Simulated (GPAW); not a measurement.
# VGe2P4 monolayer: dipole along the normal against field, fitted and tested on a withheld row

System: VGe2P4 monolayer, 4 P, 2 Ge and 1 V in the cell. Cell as run: a = 3.569, b = 3.569, c = 25.564 Å, angles 90.0, 90.0, 120.0°, 7 atoms. From the study “VGe2P4 monolayer in an electric field”.

Method: GPAW, PAW setups; layer in a repeated cell with vacuum, relaxation of atoms and in-plane cell; induced dipole against applied field (GPAW 26.7.0). Settings shared by all rows: cutoff 400 eV. One magnetic start was tried; another order may lie lower. The layer's cell and atoms come from the relaxation; spin-orbit coupling and temperature are left out.

The table, with one value held back:

| field (V/Å) | dipole along the normal (e·Å) |
| --- | --- |
| -0.2 | -0.1418 |
| -0.1 | -0.0709 |
| -0.05 | -0.0354 |
| 0 | 0.0014 |
| 0.05 | ? |
| 0.1 | 0.0709 |
| 0.2 | 0.1418 |
| 0.3 | 0.2127 |

Fit the rows given and predict the dipole along the normal at field = 0.05 V/Å.

**Law.** In a weak field the induced dipole is proportional to the field, so the points should lie on a straight line whose intercept is the permanent dipole. In symbols, p = c0 + c1 F, with dipole along the normal in e·Å.

**Fit.** Least squares on 7 rows: the means are 0.0357143 for F and 0.0255286 for the value; the sums about the means are Sxx = 0.183571 and Sxy = 0.130098. So c1 = Sxy/Sxx = 0.708704 and c0 = 0.0255286 − c1 × 0.0357143 = 2.1770e-4.

| field (V/Å) | computed | fit | computed − fit |
| --- | --- | --- | --- |
| -0.2 | -0.1418 | -0.14152 | -0.00028 |
| -0.1 | -0.0709 | -0.07065 | -0.00025 |
| -0.05 | -0.0354 | -0.03522 | -0.00018 |
| 0 | 0.0014 | 0.00022 | 0.00118 |
| 0.1 | 0.0709 | 0.07109 | -0.00019 |
| 0.2 | 0.1418 | 0.14196 | -0.00016 |
| 0.3 | 0.2127 | 0.21283 | -0.00013 |

The slope, 0.709 e Å²/V, is the response of the cell; times 14.40 eV Å it is a polarisability volume α of 10.2 Å³. Over the cell's area of 11.03 Å², 4πα/A = 11.6 Å, which in a slab model is d (1 − 1/ε).

**Prediction.** At field = 0.05 V/Å the law predicts 0.03565 e·Å. The computed value is 0.0354 e·Å, 0.00025 below the prediction. The row lies between fitted rows, so this is an interpolation. The miss is smaller than the rms residual of the fit, 0.00048.

Measured cost of this study's runs, whether or not they are used above (GPAW, whole script, PBE, spin-polarised, VGe2P4, 7 atoms, k-mesh 9×9, cutoff 400 eV): 8 runs, 2.7 to 11 min each, on 1 thread of Arm Neoverse V2, shared host.

[Hosts, paths, dates, database ids (printed as entryN), source tags and the programs' standing remarks are cut or masked in the printed files.]
